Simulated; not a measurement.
# Au/LiH/Au: the effect of an inserted layer, part 3 of 3

The clean Au/LiH/Au junction against two with a changed interface. Both electrodes are Au fcc(111); the barrier is LiH rock salt(111) (Li and Li faces). In the first transport cell, after relaxation, the nearest pair of electrode and barrier is Au–Li at 2.46 Å, along the normal, at the lower face and Au–Li at 2.46 Å, along the normal, at the upper one. Added layers are forced onto the same net, whatever their own spacing. All share a net of side 2.942 Å, which strains the lower electrode by +0.0 % and the barrier by +3.8 %, against typed lattice constants near PBE's. The first steps treat the bulk electrodes alone.

PBE DFT, plane waves, PAW files (the session's first sound run).

So far, transmission at the Fermi level (a spin, zone mean): step 4 (transmission over a wide range of energy, inserted clean, atomic planes in the …) 0.0246; step 5 (conductance on a fine mesh, inserted clean, atomic planes in the barrier 9) 0.0262; step 7 (the open system: T(E), inserted 1 monolayer of Al at the left face, gap between …) 0.0209; step 8 (conductance, inserted 1 monolayer of Al at the left face, gap between the …) 0.0204.

## 10. Transmission over a wide range of energy, inserted 1 monolayer of Cr at the left face, gap between the electrodes 16.55 Å

This step: PBE DFT, plane waves, PAW files; ballistic transmission by layer matching between semi-infinite leads.

System of this step: Au/1 monolayer of Cr/LiH/Au. The cell holds 26 atoms: 16 Au, 1 Cr, 5 Li and 4 H. Cell: a = 2.942 Å, b = 2.942 Å, c = 64.204 Å, α = 90.0°, β = 90.0°, γ = 120.0°. Regions: left electrode, 8 atoms (8 Au); barrier, 10 atoms (1 Cr, 5 Li and 4 H); right electrode, 8 atoms (8 Au). Vacuum lies along c.

File input.yaml:

```yaml
crystal:
  lattice:
    - [2.942, 0.0, 0.0]
    - [-1.471, 2.5478467379, 0.0]
    - [0.0, 0.0, 64.2038563469]
  atoms:
    - { symbol: Au, position: [0.66666667, 0.33333333, 0.1090277189] }
    - { symbol: Au, position: [0.0, 0.0, 0.1463458622] }
    - { symbol: Au, position: [0.33333333, 0.66666667, 0.1836640056] }
    - { symbol: Au, position: [0.66666667, 0.33333333, 0.220982149] }
    - { symbol: Au, position: [0.0, 0.0, 0.2583002924] }
    - { symbol: Au, position: [0.33333333, 0.66666667, 0.2956184357] }
    - { symbol: Au, position: [0.66666667, 0.33333333, 0.3329365791] }
    - { symbol: Au, position: [0.0, 0.0, 0.3708494297] }
[... 14 atom lines left out ...]
    - { symbol: Au, position: [0.33333333, 0.66666667, 0.779017851] }
    - { symbol: Au, position: [0.66666667, 0.33333333, 0.8163359944] }
    - { symbol: Au, position: [0.0, 0.0, 0.8536541378] }
    - { symbol: Au, position: [0.33333333, 0.66666667, 0.8909722811] }
magnetization:
  spin_polarized: true
kpoints:
  mp_grid: { grid: [12, 12, 1] }
scf:
  occupations: { method: fermi_dirac, width: 0.1 }
  max_iter: 150
hamiltonian:
  xc: pbe
output:
  transmission:
    kmesh: [18, 18]
    e_range: [-3, 3]
    de: 0.1
    leads: [[3, 4], [22, 23]]
  dos: { projected: true, e_range: [-6, 5], de: 0.05 }
  write_potential: true
  write_density: true
  volumetric_format: npy
```

Launch:

```console
$ dft run input.yaml --threads 4 --pin off --max-ram 10240MiB --backend cpu --events-out ev --progress --plain --runs-dir out
```

Run time: 9.6 min. Hardware: 4 threads of Arm Neoverse V2, shared host; peak memory 4.7 GiB; 37 min of CPU time.

Each spin. The transmission, zone mean by energy, zero at the Fermi level:

| energy (eV) | transmission, up | transmission, down |
| --- | --- | --- |
| -3.00 | 2.8e-4 | 8.5e-5 |
| -2.80 | 2.0e-4 | 7.5e-5 |
| -2.70 | 2.6e-4 | 7.2e-5 |
| -2.50 | 5.8e-4 | 9.2e-5 |
| -2.40 | 3.1e-4 | 1.2e-4 |
| -2.20 | 2.5e-4 | 1.6e-4 |
| -2.00 | 4.4e-4 | 2.3e-4 |
| -1.90 | 3.8e-4 | 2.6e-4 |
| -1.70 | 5.8e-4 | 3.6e-4 |
| -1.50 | 1.5e-4 | 4.2e-4 |
| -1.40 | 2.0e-4 | 4.5e-4 |
| -1.20 | 1.4e-4 | 5.8e-4 |
| -1.10 | 1.5e-4 | 6.0e-4 |
| -0.90 | 1.8e-4 | 8.3e-4 |
| -0.70 | 2.4e-4 | 0.00108 |
| -0.60 | 2.5e-4 | 0.00115 |
| -0.40 | 0.00123 | 0.00301 |
| -0.20 | 0.00166 | 0.00821 |
| -0.10 | 0.00188 | 0.0142 |
| 0.00 | 0.00222 | 0.0301 |
| 0.10 | 0.00285 | 0.0402 |
| 0.20 | 0.00413 | 0.0337 |
| 0.40 | 0.0331 | 0.0359 |
| 0.60 | 0.0559 | 0.0432 |
| 0.70 | 0.0949 | 0.0455 |
| 0.90 | 0.139 | 0.0756 |
| 1.10 | 0.139 | 0.0926 |
| 1.20 | 0.159 | 0.0622 |
| 1.40 | 0.227 | 0.0459 |
| 1.50 | 0.247 | 0.0371 |
| 1.70 | 0.287 | 0.0683 |
| 1.80 | 0.326 | 0.179 |
| 1.90 | 0.322 | 0.164 |
| 2.00 | 0.286 | 0.181 |
| 2.20 | 0.234 | 0.0950 |
| 2.40 | 0.246 | 0.126 |
| 2.50 | 0.245 | 0.142 |
| 2.70 | 0.286 | 0.245 |
| 2.80 | 0.297 | 0.248 |
| 3.00 | 0.274 | 0.300 |

At the Fermi level the transmission is 0.0022 (up) and 0.030 (down), as a zone mean for one spin on this coarse mesh. In the worse lead the potential repeats within 28 meV, which the program flags as too much for a lead, so G carries that doubt.

## 11. Conductance, inserted 1 monolayer of Cr at the left face, gap between the electrodes 16.55 Å

Changes to input.yaml since step 10:

```diff
@@ -43,9 +43,5 @@
   transmission:
-    kmesh: [18, 18]
-    e_range: [-3, 3]
-    de: 0.1
+    kmesh: [36, 36]
+    e_range: [-0.26, 0.27]
+    de: 0.0375
     leads: [[3, 4], [22, 23]]
-  dos: { projected: true, e_range: [-6, 5], de: 0.05 }
-  write_potential: true
-  write_density: true
-  volumetric_format: npy
```

Elapsed: 12 min, on 4 threads; peak memory 3.7 GiB; 43 min of CPU time.

Each spin. Table of transmission, zone mean by energy, zero at the Fermi level:

| energy (eV) | transmission, up | transmission, down |
| --- | --- | --- |
| -0.260 | 0.00141 | 0.00598 |
| -0.223 | 0.00159 | 0.00752 |
| -0.185 | 0.00171 | 0.00883 |
| -0.147 | 0.00185 | 0.0103 |
| -0.110 | 0.00200 | 0.0125 |
| -0.072 | 0.00217 | 0.0161 |
| -0.035 | 0.00233 | 0.0218 |
| 0.003 | 0.00249 | 0.0291 |
| 0.040 | 0.00261 | 0.0357 |
| 0.077 | 0.00265 | 0.0390 |
| 0.115 | 0.00270 | 0.0400 |
| 0.152 | 0.00271 | 0.0398 |
| 0.190 | 0.00279 | 0.0401 |
| 0.228 | 0.00357 | 0.0410 |
| 0.265 | 0.00850 | 0.0415 |

G = 1.6e13 S/m² (1/G = 0.0632 Ω µm²), 0.59 times the clean junction. The largest error estimate is 32 %, from the leads' potential steps. In the worse lead the potential repeats within 28 meV, which the program flags as too much for a lead, so G carries that doubt.

## 12. The runs side by side

This step: Conductance with and without an inserted layer.

No new run: the results side by side.

Ladder, by row:

| level | run | G (S/m²) | resistance beyond half of each lead's own (Ω µm²) | core seconds |
| --- | --- | --- | --- | --- |
| clean | converged | 2.68e13 | 0.0361 | 352.1 |
| 1 monolayer of Al at the left face | converged | 2.11e13 | 0.04617 | 478.1 |
| 1 monolayer of Cr at the left face | converged | 1.58e13 | 0.06109 | 2596 |

## 13. The same cell, other settings

This step: PBE DFT, plane waves, PAW files; ballistic transmission by layer matching between semi-infinite leads; changed: output.transmission.temperature = 0.5.

System of this step: Au/LiH/Au. The cell holds 25 atoms: 16 Au, 5 Li and 4 H. Cell: a = 2.942 Å, b = 2.942 Å, c = 61.835 Å, α = 90.0°, β = 90.0°, γ = 120.0°. Regions: left electrode, 8 atoms (8 Au); barrier, 9 atoms (5 Li and 4 H); right electrode, 8 atoms (8 Au). Vacuum lies along c.

This run repeats an earlier one, its twin (the spectrum run, 9 atomic planes between the electrodes, clean), with one setting changed (output.transmission.temperature; files written aside). The setting was drawn as a possible misstep, on purpose. Where the input is shown as a difference, that is against the step before, not the twin.

File input.yaml:

```yaml
crystal:
  lattice:
    - [2.942, 0.0, 0.0]
    - [-1.471, 2.5478467379, 0.0]
    - [0.0, 0.0, 61.8352664678]
  atoms:
    - { symbol: Au, position: [0.66666667, 0.33333333, 0.113204008] }
    - { symbol: Au, position: [0.0, 0.0, 0.1519516168] }
    - { symbol: Au, position: [0.33333333, 0.66666667, 0.1906992256] }
    - { symbol: Au, position: [0.66666667, 0.33333333, 0.2294468345] }
    - { symbol: Au, position: [0.0, 0.0, 0.2681944433] }
    - { symbol: Au, position: [0.33333333, 0.66666667, 0.3069420521] }
    - { symbol: Au, position: [0.66666667, 0.33333333, 0.3456896609] }
    - { symbol: Au, position: [0.0, 0.0, 0.3857368071] }
[... 13 atom lines left out ...]
    - { symbol: Au, position: [0.0, 0.0, 0.7705531655] }
    - { symbol: Au, position: [0.33333333, 0.66666667, 0.8093007744] }
    - { symbol: Au, position: [0.66666667, 0.33333333, 0.8480483832] }
    - { symbol: Au, position: [0.0, 0.0, 0.886795992] }
kpoints:
  mp_grid: { grid: [12, 12, 1] }
scf:
  occupations: { method: fermi_dirac, width: 0.1 }
  max_iter: 150
hamiltonian:
  xc: pbe
output:
  transmission:
    kmesh: [18, 18]
    e_range: [-2.5, 2.5]
    de: 0.1
    leads: [[3, 4], [21, 22]]
    temperature: 0.5
  dos: { projected: true, e_range: [-6, 5], de: 0.05 }
  write_potential: true
  write_density: true
  volumetric_format: npy
```

Run time: 0.04 s. Hardware: 4 threads; peak memory 0.09 GiB.

The input was rejected at the start.

The program's message: “Error: invalid value for `output.transmission.temperature`: must be finite and ≥ 1.2; got 0.5 K”

The change that led to it: output.transmission.temperature = 0.5.

## 14. Results

| Property | Result |
| --- | --- |
| conductance, clean | 2.7e13 S/m² |
| conductance, 1 monolayer of Al at the left face | 2.1e13 S/m² |
| conductance, 1 monolayer of Cr at the left face | 1.6e13 S/m² |

With 1 monolayer of Al at the left face the conductance is 0.79 times that of the clean junction, a change inside the error estimates. With 1 monolayer of Cr at the left face the conductance is 0.59 times that of the clean junction. The program's largest error estimate on these conductances is 50 %, from the leads' distance from neutrality, in the run that gave 2.1e13 S/m². In 1 of these 3 runs a lead's potential steps by more than 25 meV, which the program flags as too much. No spin-orbit coupling, phonons, disorder or image charges enter; the interfaces are ordered, one cell wide and lattice-matched by strain. Semilocal gaps are too small, which can bring a band edge of the barrier nearer to the Fermi level than it is.

[Logs are printed without paths, hosts, clocks, repeated set-up lines and the standing remarks that a program may print on its own settings, such as how far it seeks lower states.]

[Hosts, paths, dates, database ids (printed as entryN), source tags and the programs' standing remarks are cut or masked in the printed files.]
